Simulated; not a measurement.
# How the conductance of Fe/GaP/Pt changes with thickness

Wanted: T(E), the conductance and its decay constant for Fe/GaP/Pt. The lower electrode is Fe bcc(001) sqrt2 x sqrt2, the upper one Pt fcc(001) sqrt2 x sqrt2; the barrier is GaP zinc blende(001) (Ga and Ga faces). In the first transport cell, after relaxation, the nearest pair of electrode and barrier is Fe–Ga at 2.50 Å, at a slant, at the lower face and Pt–Ga at 2.49 Å, at a slant, at the upper one. All share a net of side 4.002 Å, which strains the lower electrode by +0.0 %, the upper one by +0.8 % and the barrier by +2.7 %, against typed lattice constants near PBE's. The first steps treat the bulk electrodes alone.

Main program and level: unnamed code; PBE DFT, plane waves, PAW files, in the first sound run; inputs show where later runs differ.

This is a report of a sequence of runs, with most program output left out.

**1. Set-up**

It takes space group Im-3m (No. 229, cubic). Conventional cell: a = 2.830 Å, b = 2.830 Å, c = 2.830 Å, α = 90.00°, β = 90.00°, γ = 90.00°. Nearest to Fe lie 8 Fe at 2.45 Å.

**2. The strained electrode, electrode Fe bcc(001) sqrt2 x sqrt2, k-mesh 8×8×11**

The electrode is held to the junction's net and relaxed along the normal; its spacing is used for the ideal lead layers.

Input file input.yaml:

```yaml
crystal:
  lattice:
    - [4.002, 0.0, 0.0]
    - [0.0, 4.002, 0.0]
    - [0.0, 0.0, 2.8301110632]
  atoms:
    - { symbol: Fe, position: [0.0, 0.0, 0.0], spin: 2.4 }
    - { symbol: Fe, position: [0.5, 0.5, 0.0], spin: 2.4 }
    - { symbol: Fe, position: [0.5, 0.0, 0.5], spin: 2.4 }
    - { symbol: Fe, position: [0.0, 0.5, 0.5], spin: 2.4 }
magnetization:
  spin_polarized: true
kpoints:
  mp_grid: { grid: [8, 8, 11] }
scf:
  occupations: { method: fermi_dirac, width: 0.1 }
  max_iter: 150
hamiltonian:
  xc: pbe
relax:
  f_tol: 0.01
  max_steps: 40
  cell: { fix: [a, b, angles] }
```

Started as:

```bash
$ dft run input.yaml --threads 8 --pin off --max-ram 40960MiB --backend cuda --events-out ev --progress --plain --runs-dir out --max-vram 78GiB
```

The job ended after 4.9 s (1 × NVIDIA GB200 with 8 threads of Arm Neoverse V2, shared host; peak memory 1.1 GiB; 19 s of CPU time).

Step by step:

```csv
step,energy less that of the first step (eV),largest force component (eV/Å),pressure (GPa),volume (Å³)
1,0.0000,0.0000,0.42,45.33
2,-0.0001,0.0000,0.22,45.37
3,-0.0001,0.0000,0.07,45.41
4,-0.0001,0.0000,0.07,45.41
```

The log counts 1 steps on a newly chosen plane-wave basis, not all of them marked here; energy and pressure can jump at such steps.

The run keeps the 64 symmetry operations that it works with, so distortions that break them were not tested.

```csv
cell as run,before,after,change
a (Å),4.002,4.002,+0.0 %
b (Å),4.002,4.002,+0.0 %
c (Å),2.830,2.835,+0.2 %
volume (Å³/atom),11.33,11.35,+0.2 %
```

Final coordinates:

```xyz
4
Lattice="4.0020 0.0000 0.0000 0.0000 4.0020 0.0000 0.0000 0.0000 2.8352" Properties=species:S:1:pos:R:3 pbc="T T T"
Fe    0.0000    0.0000    0.0000
Fe    2.0010    2.0010    0.0000
Fe    2.0010    0.0000    1.4176
Fe    0.0000    2.0010    1.4176
```

Numbers from this step:

| Item | Value |
| --- | --- |
| free energy | -17922.0029 eV |
| Fermi energy | 18.57 eV |
| total moment | 8.644 μB |
| absolute moment | 9.106 μB |
| pressure | 0.06975 GPa |

**3. The strained electrode, electrode Pt fcc(001) sqrt2 x sqrt2, k-mesh 8×8×8**

System of this step: Pt. It takes space group I4/mmm (No. 139, tetragonal). Conventional cell: a = 2.830 Å, b = 2.830 Å, c = 3.948 Å, α = 90.00°, β = 90.00°, γ = 90.00°. Nearest to Pt lie 12 Pt at 2.81 to 2.83 Å.

input.yaml, the sections that differ from step 2:

```yaml
crystal:
  lattice:
    - [4.002, 0.0, 0.0]
    - [0.0, 4.002, 0.0]
    - [0.0, 0.0, 3.9476]
  atoms:
    - { symbol: Pt, position: [0.0, 0.0, 0.0] }
    - { symbol: Pt, position: [0.5, 0.5, 0.0] }
    - { symbol: Pt, position: [0.5, 0.0, 0.5] }
    - { symbol: Pt, position: [0.0, 0.5, 0.5] }
kpoints:
  mp_grid: { grid: [8, 8, 8] }
# scf, hamiltonian, relax: as in step 2
# magnetization: removed
```

Elapsed: 1.9 s, on 1 × NVIDIA GB200 with 8 threads; peak memory 1.1 GiB; 3.9 s of CPU time.

Relaxation path:

```csv
step,energy less that of the first step (eV),largest force component (eV/Å),pressure (GPa),volume (Å³)
1,0.0000,0.0000,-2.19,63.22
2,0.0000,0.0000,0.14,62.62
3,-0.0013,0.0000,-1.12,62.94
4*,-0.0012,0.0000,-1.12,62.94
```

Relaxation steps marked * repeat the geometry before them on a plane-wave basis chosen anew for their cell, so energy and pressure can jump there. Relaxation step 2 was tried and not accepted.

The run keeps the 64 symmetry operations that it works with, so distortions that break them were not tested.

```csv
cell as run,before,after,change
a (Å),4.002,4.002,+0.0 %
b (Å),4.002,4.002,+0.0 %
c (Å),3.948,3.930,-0.4 %
volume (Å³/atom),15.81,15.74,-0.4 %
```

The relaxed structure:

```xyz
4
Lattice="4.0020 0.0000 0.0000 0.0000 4.0020 0.0000 0.0000 0.0000 3.9301" Properties=species:S:1:pos:R:3 pbc="T T T"
Pt    0.0000    0.0000    0.0000
Pt    2.0010    2.0010    0.0000
Pt    2.0010    0.0000    1.9650
Pt    0.0000    2.0010    1.9650
```

This step gave:

```yaml
free_energy: -50092.1787 eV
fermi_energy: 22.11 eV
pressure: -1.119 GPa
```

The cell shrank by 0.4 % in volume.

**4. Relaxing the interfaces**

System of this step: Fe/GaP/Pt. The cell holds 23 atoms: 8 Fe, 4 Ga, 3 P and 8 Pt. Its edges and angles: a = 4.002 Å, b = 4.002 Å, c = 38.661 Å, α = 90.0°, β = 90.0°, γ = 90.0°. Vacuum lies along c.

Tunnelling depends exponentially on distance, so the interfaces are relaxed first. A short slab in vacuum serves: only the barrier and the layers next to it are taken over, and later cells can add or drop layers in the barrier's middle. The dipole correction removes the field that unlike faces would set up across the vacuum.

Input file input.yaml:

```yaml
crystal:
  lattice:
    - [4.002, 0.0, 0.0]
    - [0.0, 4.002, 0.0]
    - [0.0, 0.0, 38.6607116735]
  atoms:
    - { symbol: Fe, position: [0.5, 0.0, 0.2069284204], spin: 2.4 }
    - { symbol: Fe, position: [0.0, 0.5, 0.2069284204], spin: 2.4 }
    - { symbol: Fe, position: [0.0, 0.0, 0.2435303212], spin: 2.4 }
    - { symbol: Fe, position: [0.5, 0.5, 0.2435303212], spin: 2.4 }
    - { symbol: Fe, position: [0.5, 0.0, 0.2801322219], spin: 2.4 }
    - { symbol: Fe, position: [0.0, 0.5, 0.2801322219], spin: 2.4 }
    - { symbol: Fe, position: [0.0, 0.0, 0.3167341227], spin: 2.4 }
    - { symbol: Fe, position: [0.5, 0.5, 0.3167341227], spin: 2.4 }
    - { symbol: Ga, position: [0.25, 0.75, 0.3728467635] }
    - { symbol: P, position: [0.75, 0.75, 0.4077997034] }
    - { symbol: Ga, position: [0.75, 0.25, 0.4427526433] }
    - { symbol: P, position: [0.25, 0.25, 0.4777055832] }
    - { symbol: Ga, position: [0.25, 0.75, 0.5126585231] }
    - { symbol: P, position: [0.75, 0.75, 0.547611463] }
    - { symbol: Ga, position: [0.75, 0.25, 0.5825644029] }
    - { symbol: Pt, position: [0.0, 0.0, 0.6399083359] }
    - { symbol: Pt, position: [0.5, 0.5, 0.6399083359] }
    - { symbol: Pt, position: [0.5, 0.0, 0.6909627505] }
    - { symbol: Pt, position: [0.0, 0.5, 0.6909627505] }
    - { symbol: Pt, position: [0.0, 0.0, 0.742017165] }
    - { symbol: Pt, position: [0.5, 0.5, 0.742017165] }
    - { symbol: Pt, position: [0.5, 0.0, 0.7930715796] }
    - { symbol: Pt, position: [0.0, 0.5, 0.7930715796] }
magnetization:
  spin_polarized: true
kpoints:
  mp_grid: { grid: [6, 6, 1] }
scf:
  occupations: { method: fermi_dirac, width: 0.1 }
  max_iter: 150
hamiltonian:
  xc: pbe
efield:
  axis: 3
  dipole_correction: true
relax:
  f_tol: 0.04
  max_steps: 60
output:
  forces: true
```

Elapsed: 45 s, on 1 × NVIDIA GB200 with 8 threads; peak memory 1.5 GiB; 4 min of CPU time.

The steps of the relaxation:

```csv
step,energy less that of the first step (eV),largest force component (eV/Å)
1,0.0000,1.4119
2,-0.1677,0.4723
3,-0.2268,0.2426
4,-0.2622,0.1028
5,-0.1994,0.6627
6,-0.2682,0.1047
7,-0.2711,0.0112
8,-0.2711,0.0113
```

Relaxation step 5 was tried and not accepted.

The run keeps the 2 symmetry operations that it works with, so distortions that break them were not tested.

The atoms that moved most (Å):

```csv
atom,dx,dy,dz,length
Fe8,-0.122,-0.096,0.129,0.202
Fe7,0.122,0.096,0.129,0.202
Pt22,0.002,0.004,-0.180,0.180
Pt23,-0.002,-0.004,-0.180,0.180
Pt21,-0.002,0.002,-0.115,0.115
Pt20,0.002,-0.002,-0.115,0.115
Pt17,-0.033,0.008,-0.104,0.109
Pt16,0.033,-0.008,-0.104,0.109
```

This step gave:

| Item | Value |
| --- | --- |
| free energy | -153423.0805 eV |
| Fermi energy | 7.041 eV |
| total moment | 20.93 μB |
| absolute moment | 22.01 μB |
| work function, upper face | 5.622 eV |
| work function, lower face | 3.951 eV |
| dipole moment | -0.1479 e·Å |
| dipole field | -0.04322 V/Å |

The largest force component on a free atom ends at 0.011 eV/Å. The work functions of the outer faces are 3.95 and 5.62 eV.

**5. The open system: T(E)**

This step: PBE DFT, plane waves, PAW files; ballistic transmission by layer matching between semi-infinite leads.

System of this step: Fe/GaP/Pt. The cell holds 55 atoms: 26 Fe, 4 Ga, 3 P and 22 Pt. Its edges and angles: a = 4.002 Å, b = 4.002 Å, c = 62.972 Å, α = 90.0°, β = 90.0°, γ = 90.0°. Regions: left electrode, 26 atoms (26 Fe); barrier, 7 atoms (4 Ga and 3 P); right electrode, 22 atoms (22 Pt). Vacuum lies along c.

The relaxed core is set between ideal electrode layers (this cell holds 7 atomic planes between the electrodes; where that differs from the relaxed slab, whole periods were copied in or cut out without a new relaxation), which the solver continues as semi-infinite leads. A wide energy window on a coarse mesh (8×8) shows where the Fermi level lies against the barrier's bands; the projected density of states shows how far the metals' states reach in.

Input file input.yaml:

```yaml
crystal:
  lattice:
    - [4.002, 0.0, 0.0]
    - [0.0, 4.002, 0.0]
    - [0.0, 0.0, 62.9720446575]
  atoms:
    - { symbol: Fe, position: [0.0072365, 0.99317917, 0.111160437], spin: 2.4 }
    - { symbol: Fe, position: [0.5072365, 0.49317917, 0.111160437], spin: 2.4 }
    - { symbol: Fe, position: [0.5072365, 0.99317917, 0.1336716832], spin: 2.4 }
    - { symbol: Fe, position: [0.0072365, 0.49317917, 0.1336716832], spin: 2.4 }
    - { symbol: Fe, position: [0.0072365, 0.99317917, 0.1561829294], spin: 2.4 }
    - { symbol: Fe, position: [0.5072365, 0.49317917, 0.1561829294], spin: 2.4 }
    - { symbol: Fe, position: [0.5072365, 0.99317917, 0.1786941757], spin: 2.4 }
    - { symbol: Fe, position: [0.0072365, 0.49317917, 0.1786941757], spin: 2.4 }
[... 43 atom lines left out ...]
    - { symbol: Pt, position: [0.5, 0.0, 0.8576345685] }
    - { symbol: Pt, position: [0.0, 0.5, 0.8576345685] }
    - { symbol: Pt, position: [0.0, 0.0, 0.888839563] }
    - { symbol: Pt, position: [0.5, 0.5, 0.888839563] }
magnetization:
  spin_polarized: true
kpoints:
  mp_grid: { grid: [8, 8, 1] }
scf:
  occupations: { method: fermi_dirac, width: 0.1 }
  max_iter: 150
hamiltonian:
  xc: pbe
output:
  transmission:
    kmesh: [8, 8]
    e_range: [-3, 3]
    de: 0.1
    leads: [[10, 12], [43, 45]]
  dos: { projected: true, e_range: [-6, 5], de: 0.05 }
  write_potential: true
  write_density: true
  volumetric_format: npy
  elf: true
```

Wall time 2.8 min (1 × NVIDIA GB200 with 8 threads); peak memory 15 GiB; 18 min of CPU time.

Numbers from this step:

```yaml
free_energy: -409394.6652 eV
fermi_energy: 13.08 eV
total_moment: 59.39 μB
absolute_moment: 62.62 μB
level_to_which_the_leads_are_filled: 0 eV from the Fermi level
transmission_at_the_fermi_level_spin_up: 0.07930
transmission_at_the_fermi_level_spin_down: 0.05468
potential_step_in_the_lower_lead: 5.9 meV
potential_step_in_the_upper_lead: 4.3 meV
```

Each spin. Table of transmission, zone mean by energy, zero at the Fermi level:

```csv
energy (eV),"transmission, up","transmission, down"
-3.00,0.414,0.545
-2.90,0.471,0.514
-2.70,0.522,0.488
-2.40,0.448,0.255
-2.10,0.343,0.249
-1.90,0.202,0.233
-1.80,0.303,0.283
-1.60,0.255,0.322
-1.40,0.343,0.278
-1.30,0.230,0.258
-1.00,0.239,0.273
-0.70,0.130,0.207
-0.40,0.0945,0.140
-0.10,0.0722,0.0585
0.00,0.0793,0.0547
0.10,0.0707,0.0356
0.40,0.110,0.0420
0.70,0.119,0.126
1.00,0.198,0.166
1.30,0.301,0.149
1.60,0.377,0.267
1.90,0.465,0.493
2.10,0.496,0.460
2.40,0.621,0.514
2.50,0.631,0.547
2.70,0.587,0.538
3.00,0.580,0.537
```

Each spin. Open channels, zone mean against energy, zero at the Fermi level:

```csv
energy (eV),"lower lead, up","upper lead, up","lower lead, down","upper lead, down"
-3.000,3.86,4.12,2.52,4.12
-2.500,5.80,3.72,2.11,3.72
-2.000,3.03,4.09,1.36,4.09
-1.500,3.53,4.20,4.23,4.20
-1.000,5.62,3.75,5.48,3.75
-0.500,4.72,4.06,3.11,4.06
0.000,3.97,4.33,1.84,4.33
0.500,2.17,1.86,2.41,1.86
1.000,2.17,1.83,4.81,1.83
1.500,2.48,1.83,4.94,1.83
2.000,2.36,2.17,4.38,2.17
2.500,2.48,2.03,2.33,2.03
3.000,2.48,2.09,2.23,2.09
```

Transmission over k1 and k2. At 0.0000 eV from the Fermi level, spin up.

Ten even steps from '_' (0.000) to '@' (0.701):
```
________==______
________..______
________%%______
--::..__@@__..::
________%%______
________..______
________==______
______..++..____
```
Columns: k1 (b1) from -0.5 to 0.375; rows upwards: k2 (b2) from -0.5 to 0.375.

Transmission over k1 and k2. At 0.0000 eV from the Fermi level, spin dn.

Values, 8 rows by 8 columns:
```
0.000 0.001 0.001 0.041 0.454 0.150 0.005 0.002
0.000 0.005 0.008 0.035 0.133 0.095 0.013 0.007
0.000 0.008 0.292 0.011 0.026 0.028 0.011 0.000
0.000 0.051 0.042 0.133 0.347 0.133 0.042 0.051
0.000 0.000 0.011 0.028 0.026 0.011 0.292 0.008
0.000 0.007 0.013 0.095 0.133 0.035 0.008 0.005
0.000 0.002 0.005 0.150 0.454 0.041 0.001 0.001
0.041 0.000 0.000 0.000 0.000 0.000 0.000 0.000
```
Columns: k1 (b1) from -0.5 to 0.375; rows upwards: k2 (b2) from -0.5 to 0.375.

Projected DOS an atom over height of the atomic layer and energy from the Fermi level. Layers: Fe2 Fe2 Fe2 Fe2 Fe2 Fe2 Fe2 Fe2 Fe2 Fe2 Fe2 Fe2 Fe2 Ga P Ga P Ga P Ga Pt2 Pt2 Pt2 Pt2 Pt2 Pt2 Pt2 Pt2 Pt2 Pt2 Pt2; projections on atoms miss part of the total, and the computed bands can run out at the top of the range; a column is the mean of 2 neighbouring layers, the last of those left over.

Ten even steps from '0' (0.06 states/eV) to '9' (2.90 states/eV), each cell a mean:
```
0000000111000000
0000001221000000
0000001111000000
0000001111000000
0000001111000000
2322231111000000
5666663111000000
5444442000000000
2222223000100001
3222211000233343
3333342000566666
6899983000533448
8999994001544448
6444444111545547
5433344222544437
6565553222544445
4555553221777776
3222222111455553
3333331000445554
1221110000433342
0000000000433353
0000000000354551
```
Columns: height of the atomic layer (Å) from 7.71 to 56.0 (not evenly spaced); rows upwards: energy from the Fermi level (eV) from -6 to 5.

At the Fermi level the transmission is 0.079 (up) and 0.055 (down), as a zone mean for one spin on this coarse mesh. At the Fermi level the layers of this cell's barrier hold from 0.058 to 0.31 states an eV and atom: none is empty there, through tails of the electrodes' states or through bands of its own. In the worse lead the potential repeats within 5.9 meV, which the program lets pass.

(Part 1 of 3 ends here.)

[Logs are printed without paths, hosts, clocks, repeated set-up lines and the standing remarks that a program may print on its own settings, such as how far it seeks lower states.]

[Hosts, paths, dates, database ids (printed as entryN), source tags and the programs' standing remarks are cut or masked in the printed files.]
